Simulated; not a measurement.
Rows from a G0W0 calculation on AlGaP2 (zincblende [001] superlattice) (P-4m2) (G0W0 on LDA, plane waves, PAW; 4×4×4 mesh, 236 empty bands, screening to 120 eV), in eV. Spin-orbit coupling is left out.

The structure was built from a prototype and need not be the compound's stable phase.

```tsv
row	k	band	start	Σx	Σc at the solution	Vxc
A	(-0.500, -0.500, 0.000)	v1	3.704	-15.792	2.255	-13.000
B	(-0.500, -0.500, 0.000)	c1	7.535	-6.207	-3.764	-10.221
C	Γ	c2	7.832	-8.030	-4.009	-12.501
D	Γ	v1	6.116	-16.677	1.355	-14.895
E	Γ	c1	7.590	-6.629	-3.809	-10.692
F	(-0.500, -0.500, 0.000)	v2	3.640	-15.856	2.139	-13.223
```

Question: Work out each quasiparticle level and how far it moved.

The quasiparticle equation reads E = start + Σx + Σc(E) − Vxc.

```tsv
row	E (eV)	shift (eV)
A	3.168	−0.536
B	7.786	+0.251
C	8.294	+0.462
D	5.688	−0.428
E	7.844	+0.253
F	3.145	−0.494
```

Limits: not at the basis limit; no spin-orbit coupling; coarse k mesh.

The run (G0W0, LDA, AlGaP2, 4 atoms, k-mesh 4×4×4, cutoff 420 eV, 236 empty bands, screening cutoff 120 eV, contour deformation) took 20 s on 1 × NVIDIA H100 80GB HBM3 (shared by up to 6 runs) with 3 threads of AMD EPYC 7R13 (Zen 3), shared host.

[Paths, hosts, dates, memory and timing lines, banners, echoed tables and standing remarks are left out of the program output.]

[Logs are printed without paths, hosts, clocks, repeated set-up lines and the standing remarks that a program may print on its own settings, such as how far it seeks lower states.]

[Runs of the session that timed out or met a known fault of the program may be left out.]

[Cells called generated may have been cut or substituted from an entry of the Crystallography Open Database or the Materials Project.]

[Hosts, paths, dates, database ids (printed as entryN), source tags and the programs' standing remarks are cut or masked in the printed files.]
